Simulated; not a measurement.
# Simulated STM of Hf(0001)-(2x1)-Si surface alloy, part 2 of 4

Aim: Tersoff-Hamann images and vacuum spectra of Hf(0001)-(2x1)-Si surface alloy.

Plane-wave DFT, PBE, built-in PAW (the session's first sound run).

So far, work function, upper face (eV): step 2 (relaxing the slab) 3.92.

## Step 3: Band densities for the images

This step: plane-wave DFT, PBE, built-in PAW; Tersoff-Hamann images.

In the Tersoff-Hamann model the current follows the density of the states between the Fermi level and the bias, at the tip's place. That density is a faint tail, so the mesh is dense, empty bands are added and converged tightly, and narrow windows give the spectrum.

Input file input.yaml:

```yaml
crystal:
  lattice:
    - [6.4, 0.0, 0.0]
    - [1.6, 2.7712812921, 0.0]
    - [0.0, 0.0, 24.8936]
  atoms:
    - { symbol: Hf, position: [0.33333333, 0.66666667, 0.3414532249] }
    - { symbol: Hf, position: [0.83333333, 0.66666667, 0.3414532249] }
    - { symbol: Hf, position: [0.0, 0.0, 0.4431339782] }
    - { symbol: Hf, position: [0.5, 0.0, 0.4431339782] }
    - { symbol: Hf, position: [0.3351701795, 0.6648298205, 0.5517604677] }
    - { symbol: Hf, position: [0.83697534, 0.66302466, 0.5434076532] }
    - { symbol: Hf, position: [-0.0495952991, 0.0495952991, 0.6418830084] }
    - { symbol: Si, position: [0.5260544843, -0.0260544843, 0.6373393871] }
kpoints:
  mp_grid: { grid: [12, 24, 1] }
hamiltonian:
  xc: pbe
scf:
  occupations: { method: fermi_dirac, width: 0.05 }
  convergence: { dr2_threshold: 1.0e-09 }
  n_extra_bands: 18
efield:
  axis: 3
  dipole_correction: true
  ramp_position: 0.97
  ramp_width: 0.06
output:
  band_densities:
    - { e_range: [-0.3, 0] }
    - { e_range: [-1.0, 0] }
    - { e_range: [-2.0, 0] }
    - { e_range: [0, 0.3] }
    - { e_range: [0, 1.0] }
    - { e_range: [0, 2.0] }
    - { e_range: [-2.0, -1.8] }
    - { e_range: [-1.8, -1.6] }
    - { e_range: [-1.6, -1.4] }
    - { e_range: [-1.4, -1.2] }
    - { e_range: [-1.2, -1.0] }
    - { e_range: [-1.0, -0.8] }
    - { e_range: [-0.8, -0.6] }
    - { e_range: [-0.6, -0.4] }
    - { e_range: [-0.4, -0.2] }
    - { e_range: [-0.2, 0.0] }
    - { e_range: [0.0, 0.2] }
    - { e_range: [0.2, 0.4] }
    - { e_range: [0.4, 0.6] }
    - { e_range: [0.6, 0.8] }
    - { e_range: [0.8, 1.0] }
    - { e_range: [1.0, 1.2] }
    - { e_range: [1.2, 1.4] }
    - { e_range: [1.4, 1.6] }
    - { e_range: [1.6, 1.8] }
    - { e_range: [1.8, 2.0] }
  band_residual_tolerance: 0.0001
  dos: { projected: true, e_range: [-5, 4] }
  write_potential: true
  write_density: true
  volumetric_format: npy
```

Launch:

```bash
> dft run input.yaml --threads 4 --pin off --max-ram 6144MiB --backend cpu --events-out ev --progress --plain --runs-dir out
```

Numbers of over 12 decimals in the logs are rounded to 6 here.

The program printed:

```text
[...]
Crystal: 8 atoms, lattice volume = 441.518 Å³
Basis set: ecut = 420 eV, 8707 PW (Γ)
Bands: 111, of which v1, the nominal top of the filled ones, is band 93 counted from 1 (92 counted from 0)
Symmetry: 2 space group operations
[...]
k-points: 85 of 288 (time reversal used)
[...]
SCF iter   1: F=—  HF=-110682.297535 eV  |F-HF|=—  |Δ(HF+E_count)|=         —  Δρ=6.40e-3  dr2=3.48e0  ethr=1.77e-3  p=-0.015 e·Å  D=-6.31e-3 V/Å  ΔV_dip=0.16 eV  dr2_dipole=1.36e-1  V_vac-E_F(+/−)=4.59/4.43 eV  ⟨swp⟩=6.5  Hψ=30742  notcnv=0  defer=121
[...]
SCF iter  12: F=-110682.166201 eV  HF=-110682.166201 eV  |F-HF|=2.62e-10  |Δ(HF+E_count)|=   1.91e-9  Δρ=2.22e-7  dr2=5.01e-10  ethr=1.00e-12  p=0.048 e·Å  D=1.97e-2 V/Å  ΔV_dip=-0.49 eV  dr2_dipole=2.57e-12  V_vac-E_F(+/−)=3.90/4.39 eV  ⟨swp⟩=16.4  Hψ=42437  notcnv=0
SCF 1 converged in 12 iterations: F = -110682.166201 eV  dr2 = 5.01e-10
[...]
NSCF: frozen V_eff on 85 k-points
efield: sawtooth ramp at fractional position 0.9700 (kept from the solve that this one continues, or follows in the run), width 0.0600; the density the first Hamiltonian is built on has a dipole p = 0.048 e·Å; the dipole correction subtracts the counter field D = 1.97e-2 V/Å, which shifts the + side's vacuum level by -0.49 eV against the − side's; the planar-averaged density in the ramp window peaks in size at 4.1e-7 e/Å³
[...]
SCF converged after 12 iterations
Free energy (F): -110682.166201 eV
[...]
Internal energy: -110682.070583 eV  (E = F + TS)
E sigma→0 (E₀):  -110682.118392 eV
Entropy (-TS):   -0.095618 eV (-11.952 meV/atom)
Fermi energy:    4.948111 eV
Dipole field:    D = 0.019710 V/Å  (p = 0.048092 e·Å, saw-weighted, corrected)
Work function:   Φ+ = 3.8991 eV   Φ− = 4.3897 eV
[...]
--- Band table (eV; the first three rows and the last of 85) ---
  k-point 0: bands = [... 89 lower, 4.8825, 5.1206, 5.2686, 5.3643, 5.6892, 5.9766, 6.0379, 6.1296, ... 14 higher]
  k-point 1: bands = [... 89 lower, 4.8711, 5.1106, 5.2248, 5.3507, 5.6410, 5.8729, 6.0316, 6.0914, ... 14 higher]
  k-point 2: bands = [... 89 lower, 4.8236, 5.0584, 5.1180, 5.2779, 5.5157, 5.7538, 5.8536, 5.9330, ... 14 higher]
  k-point 84: bands = [... 89 lower, 4.0634, 4.2574, 4.2626, 4.3951, 4.5102, 5.1236, 5.1268, 5.1768, ... 14 higher]
--- Band densities, each state counted as filled ---
  window                                       electrons  max residual (eV)  cut levels
  e_range: [-0.3, 0]                            3.138889             2.3e-6           0
  e_range: [-1, 0]                              9.597222             2.3e-6           0
  e_range: [-2, 0]                             17.138889             2.3e-6           0
  e_range: [0, 0.3]                             3.284722             9.2e-6           0
  e_range: [0, 1]                              10.986111             4.7e-5           0
  e_range: [0, 2]                              20.243056             5.5e-6           0
  e_range: [-2, -1.8]                           1.243056             1.1e-6           0
  e_range: [-1.8, -1.6]                         1.041667             9.4e-7           0
  e_range: [-1.6, -1.4]                         1.076389             1.0e-6           0
  e_range: [-1.4, -1.2]                         2.118056             1.1e-6           0
  e_range: [-1.2, -1]                           2.062500             1.0e-6           0
  e_range: [-1, -0.8]                           2.243056             1.1e-6           0
  e_range: [-0.8, -0.6]                         1.722222             9.6e-7           0
  e_range: [-0.6, -0.4]                         1.465278             1.0e-6           0
  e_range: [-0.4, -0.2]                         1.958333             1.2e-6           0
  e_range: [-0.2, 0]                            2.208333             2.3e-6           0
  e_range: [0, 0.2]                             2.465278             9.2e-6           0
  e_range: [0.2, 0.4]                           1.958333             9.5e-6           0
  e_range: [0.4, 0.6]                           2.076389             4.7e-5           0
  e_range: [0.6, 0.8]                           2.083333             9.0e-6           0
  e_range: [0.8, 1]                             2.402778             9.5e-6           0
  e_range: [1, 1.2]                             2.145833             1.4e-5           0
  e_range: [1.2, 1.4]                           1.729167             6.1e-6           0
  e_range: [1.4, 1.6]                           1.451389             3.4e-6           0
  e_range: [1.6, 1.8]                           2.069444             2.6e-6           0
  e_range: [1.8, 2]                             1.861111             2.4e-6           0
```

It took 5.1 min on 4 threads of Arm Neoverse V2, shared host; peak memory 4.2 GiB; 20 min of CPU time.

Reading the cycles: dr2 is the Hartree energy of the density residual (eV), the measure of convergence; HF is the Harris–Foulkes estimate of the energy, which meets the free energy F at convergence.

Numbers from this step:

- energy at zero smearing: -110682.1184 eV
- work function, upper face: 3.899 eV
- work function, lower face: 4.390 eV
- dipole along the normal: 0.04809 e·Å
- decay constant at -0.3 V: 1.093 Å⁻¹
- decay constant at -1 V: 1.152 Å⁻¹
- decay constant at -2 V: 1.181 Å⁻¹
- decay constant at +0.3 V: 0.9903 Å⁻¹
- decay constant at +1 V: 0.9372 Å⁻¹
- decay constant at +2 V: 0.8514 Å⁻¹
- step between the vacuum levels: -0.4907 eV

Tip height over the top atom over a1 and a2. Constant current at the density 8.394e-06 e/Å^3, sample bias +0.3 V.

Ten even steps from '_' (4.76 Å) to '@' (5.16 Å):
```
@@@@@@%%####++==--::..____..::--==++**##%%@@@@
@@@@@@%%##**++==--::..____..::--==++**##%%@@@@
@@@@@@%%##**++==--::..____..::--==++####%%@@@@
@@@@@@%%##**++==--::..____..::--==++##%%%%@@@@
@@@@@@%%##**++==--....____..::--==++##%%%%@@@@
@@@@@@%%##**++==--..______..::--==++##%%%%@@@@
@@@@@@%%##**++==::..______..::--==++##%%%%@@@@
@@@@@@%%%%**++==::..________..--==++##%%%%@@@@
@@@@@@%%%%**++==::..________..--==++##%%%%@@@@
@@@@@@%%%%##++==::..________..--==++##%%%%@@@@
@@@@@@%%%%##++==--..________..::==++##%%%%@@@@
@@@@@@@@%%##++==--..________..::==++**%%%%@@@@
@@@@@@@@%%##++==--..________..::==++**%%%%@@@@
@@@@@@@@%%##**==--..________..::==++**##%%@@@@
@@@@@@@@%%##**==--::________..::==++**##%%@@@@
@@@@@@@@%%##**==--::..______..::==++**##%%@@@@
@@@@@@@@%%##**==--::..______..::==++**##%%@@@@
@@@@@@@@%%##**==--::..______..::==++**##%%@@@@
@@@@@@@@%%##**==--::..______..::==++**##%%@@@@
@@@@@@%%%%##**==--::..______..::==++**##%%@@@@
@@@@@@%%%%##**==--::..____....::==++**##%%@@@@
@@@@@@%%%%##**==--::..____....--==++**##%%@@@@
@@@@@@%%%%##++==--::....__..::--==++**##%%@@@@
@@@@@@%%%%##++==--::....__..::--==++**##%%@@@@
```
Columns: a1 from 0 to 0.978; rows upwards: a2 from 0 to 0.958.

Tip height over the top atom over a1 and a2. Constant current at the density 1.010e-04 e/Å^3, sample bias +2 V.

Ten even steps from '_' (4.68 Å) to '@' (5.19 Å):
```
@@@@@@%%##**++==::..______..::--++**##%%@@@@@@
@@@@@@%%##**++==::..______..::--++**##%%@@@@@@
@@@@@@%%##**++==::..______..::--++**##%%@@@@@@
@@@@@@%%##**++==::..______..::--++**##%%@@@@@@
@@@@@@%%##**++==::..______..::--++**##%%@@@@@@
@@@@@@%%##**++==::..______..::--++**##%%@@@@@@
@@@@@@%%##**++==::..______..::--++**##%%@@@@@@
@@@@@@%%##**++==::..______..::--++**##%%@@@@@@
@@@@@@%%##**++==::..______..::--++**##%%@@@@@@
@@@@@@%%##**++==::..______..::--++**##%%@@@@@@
@@@@@@%%##**++==::..______..::--++**##%%@@@@@@
@@@@@@%%##**++==::..______..::--++**##%%@@@@@@
@@@@@@%%##**++==::..______..::--++**##%%@@@@@@
@@@@@@%%##**++==::..______..::--++**##%%@@@@@@
@@@@@@%%##**++==::..______..::--++**##%%@@@@@@
@@@@@@%%##**++==::..______..::--++**##%%@@@@@@
@@@@@@%%##**++==::..______..::--++**##%%@@@@@@
@@@@@@%%##**++==::..______..::--++**##%%@@@@@@
@@@@@@%%##**++==::..______..::--++**##%%@@@@@@
@@@@@@%%##**++==::..______..::--++**##%%@@@@@@
@@@@@@%%##**++==::..______..::--++**##%%@@@@@@
@@@@@@%%##**++==::..______..::--++**##%%@@@@@@
@@@@@@%%##**++==::..______..::--++**##%%@@@@@@
@@@@@@%%##**++==::..______..::--++**##%%@@@@@@
```
Columns: a1 from 0 to 0.978; rows upwards: a2 from 0 to 0.958.

Tip height over the top atom over a1 and a2. Constant current at the density 5.300e-04 e/Å^3, sample bias -1 V.

Ten even steps from '_' (2.54 Å) to '@' (3.25 Å):
```
%%####**++==--::::::--====++****########%%%%%%
%%%%##**++==--::::::--====++****####%%%%%%%%%%
%%%%##**++==--::..::::--==++****####%%%%%%%%%%
%%%%##**++==::......::--==++****##%%%%%%%%@@%%
%%%%##**++==::......::--==++****##%%%%%%@@@@@@
@@%%##**++==::..____..::==++****##%%%%@@@@@@@@
@@%%%%##++==::..____..::--==++**##%%%%@@@@@@@@
@@@@%%##**==::..____..::--==++**##%%%%@@@@@@@@
@@@@%%##**==::..______..--==++**####%%@@@@@@@@
@@@@%%##**==--..______..::--++++**##%%@@@@@@@@
@@@@%%##**++--..______..::--==++**##%%@@@@@@@@
@@@@@@%%**++--::..____..::--==++**##%%%%@@@@@@
@@@@@@%%##++==::..____..::--==++****##%%@@@@@@
@@@@@@%%##++==--........::--====++**##%%@@@@@@
@@@@@@%%##**==--::....::::--====++**##%%%%@@@@
@@@@@@%%##**==--::::::::::--====++**####%%@@@@
@@@@%%%%##**==--::::::::----====++++**##%%%%@@
@@@@%%%%##**++----::::----======++++**##%%%%@@
%%%%%%%%##**++==----------====++++++**####%%%%
%%%%%%####**====--------====++++++****####%%%%
%%%%%%##**++==----------====++++++****####%%%%
%%%%%%##**++==--------====++++++******####%%%%
%%%%####**++==--------====++++******######%%%%
%%%%####**++==--::----====++******########%%%%
```
Columns: a1 from 0 to 0.978; rows upwards: a2 from 0 to 0.958.

Tip height over the top atom over a1 and a2. Constant current at the density 7.134e-06 e/Å^3, sample bias -2 V.

Ten even steps from '_' (4.84 Å) to '@' (5.12 Å):
```
##****++==--::......::::==++****##%%%%%%%%%%##
####**++--::..........::--++**####%%%%%%%%%%%%
####**++--::....__....::--++**##%%%%@@@@@@%%%%
%%##**++--::..______..::--==**##%%%%@@@@@@@@%%
%%##**++--::..______..::--==**##%%%%@@@@@@@@%%
%%##**++--::..______..::--==++##%%%%@@@@@@@@%%
%%##**++==::..________..--==++**%%%%@@@@@@@@@@
@@%%##++==::..________..::==++**##%%@@@@@@@@@@
@@%%##++==::..________..::==++**##%%@@@@@@@@@@
@@%%##**==--..________..::--++**##%%@@@@@@@@@@
@@%%##**==--::________..::--==**##%%@@@@@@@@@@
@@%%##**++--::..______..::--==++##%%%%@@@@@@@@
@@%%##**++--::..______..::--==++**##%%@@@@@@@@
@@%%##**++==::..______..::--==++**##%%@@@@@@@@
@@%%##**++==::....__....::--==++**##%%%%@@@@@@
@@%%##**++==--::........::--==++**####%%@@@@@@
%%%%##**++==--::......::::--==++**####%%%%%%%%
%%%%##**++==--::......::::--==++**####%%%%%%%%
%%####**++==--::......::--====++**####%%%%%%%%
%%####**++==--::....::::--==++++**####%%%%%%%%
####**++==----::....::::--==++****####%%%%%%%%
####**++==--::::....::::--==++**######%%%%%%##
####**++==--::::....::----==++**####%%%%%%%%##
####**++==--::......::--==++++**####%%%%%%%%##
```
Columns: a1 from 0 to 0.978; rows upwards: a2 from 0 to 0.958.

Density over a1 and a2. Constant height 5 Å over the top atom, sample bias +0.3 V.

Ten even steps from '0' (0.53 × 1e-5 e/Å³) to '9' (1.17 × 1e-5 e/Å³):
```
99887543210000123456789
99886543210000123456789
99886543210000123457889
99886543210000123457889
99886543210000123457899
99986543110000123457899
99987543110000123457899
99987543110000123457899
99987543110000123457899
99987543110000113457899
99987543110000013457899
99987543210000013457899
99987643210000012457899
99987643210000012456899
99987643210000012456899
99987643210000012456899
99987643210000012456789
99987643210000012456789
99987643210000112456789
99987643210000112456789
99987643210000112456789
99987643210000113456789
99887543210000123456789
99887543210000123456789
```
Columns: a1 from 0 to 0.978; rows upwards: a2 from 0 to 0.958.

Table of local density of states 4 A over the top atom by energy, zero at the Fermi level; values in e/(Å³ eV):

| energy (eV) | mean over the cell | over Si (atom 8) | over Hf (atom 7) |
| --- | --- | --- | --- |
| -1.90 | 1.7e-5 | 2.3e-5 | 1.2e-5 |
| -1.70 | 2.1e-5 | 2.7e-5 | 1.6e-5 |
| -1.50 | 2.2e-5 | 2.8e-5 | 1.7e-5 |
| -1.30 | 3.8e-5 | 4.6e-5 | 2.9e-5 |
| -1.10 | 1.7e-5 | 1.7e-5 | 2.0e-5 |
| -0.90 | 3.4e-5 | 3.2e-5 | 3.6e-5 |
| -0.70 | 5.2e-5 | 5.2e-5 | 5.4e-5 |
| -0.50 | 3.2e-5 | 1.8e-5 | 4.4e-5 |
| -0.30 | 5.4e-5 | 3.1e-5 | 6.7e-5 |
| -0.10 | 1.0e-4 | 5.4e-5 | 1.4e-4 |
| 0.10 | 2.2e-4 | 1.4e-4 | 3.2e-4 |
| 0.30 | 2.4e-4 | 1.5e-4 | 3.4e-4 |
| 0.50 | 1.7e-4 | 8.4e-5 | 2.8e-4 |
| 0.70 | 2.5e-4 | 9.3e-5 | 4.2e-4 |
| 0.90 | 2.4e-4 | 1.1e-4 | 3.9e-4 |
| 1.10 | 2.6e-4 | 1.0e-4 | 4.5e-4 |
| 1.30 | 2.8e-4 | 1.2e-4 | 4.7e-4 |
| 1.50 | 1.6e-4 | 1.0e-4 | 2.1e-4 |
| 1.70 | 5.1e-4 | 2.7e-4 | 7.9e-4 |
| 1.90 | 5.3e-4 | 2.5e-4 | 8.5e-4 |

States from -2 to 0 eV. Table of planar mean of the window's density by height over the top atom:

| height over the top atom (Å) | planar mean of the window's density (e/Å³) |
| --- | --- |
| 1.50 | 0.0216 |
| 1.75 | 0.0131 |
| 2.00 | 0.00771 |
| 2.25 | 0.00444 |
| 2.50 | 0.00253 |
| 2.75 | 0.00143 |
| 3.00 | 8.0e-4 |
| 3.25 | 4.5e-4 |
| 3.50 | 2.5e-4 |
| 3.75 | 1.4e-4 |
| 4.00 | 7.7e-5 |
| 4.25 | 4.3e-5 |
| 4.50 | 2.4e-5 |
| 4.75 | 1.3e-5 |
| 5.00 | 7.1e-6 |
| 5.25 | 3.9e-6 |
| 5.50 | 2.2e-6 |
| 5.75 | 1.2e-6 |
| 6.00 | 6.5e-7 |
| 6.25 | 3.6e-7 |
| 6.50 | 2.0e-7 |
| 6.75 | 1.1e-7 |
| 7.00 | 6.2e-8 |

Projected DOS per atom over height of the atomic layer and energy from the Fermi level. Layers: Hf2 Hf2 Hf2 HfSi from below.

Values in states/eV, 22 rows by 4 columns, each cell a mean:
```
1.18 0.68 1.06 0.89
1.33 0.92 1.29 1.21
0.97 0.99 1.05 1.45
1.18 1.50 1.18 1.04
0.78 0.94 0.93 0.94
1.55 1.45 1.08 0.99
1.80 1.30 1.03 0.83
1.74 0.89 1.13 1.02
2.14 1.05 1.34 1.07
1.42 0.86 0.92 0.90
1.19 1.29 1.03 1.03
1.55 1.48 1.32 0.78
0.68 0.81 0.86 0.81
0.56 0.71 0.79 0.88
0.75 0.91 0.75 0.62
0.78 0.87 0.71 0.67
0.58 0.72 0.65 0.59
0.46 0.64 0.59 0.51
0.35 0.41 0.51 0.50
0.26 0.28 0.36 0.41
0.23 0.21 0.21 0.16
0.25 0.19 0.26 0.19
```
Columns: height of the atomic layer (Å) from 8.5 to 15.9 (not evenly spaced); rows upwards: energy from the Fermi level (eV) from -4.97 to 3.08.

(Continued in part 3 of 4.)

[Logs are printed without paths, hosts, clocks, repeated set-up lines and the standing remarks that a program may print on its own settings, such as how far it seeks lower states.]

[Hosts, paths, dates, database ids (printed as entryN), source tags and the programs' standing remarks are cut or masked in the printed files.]
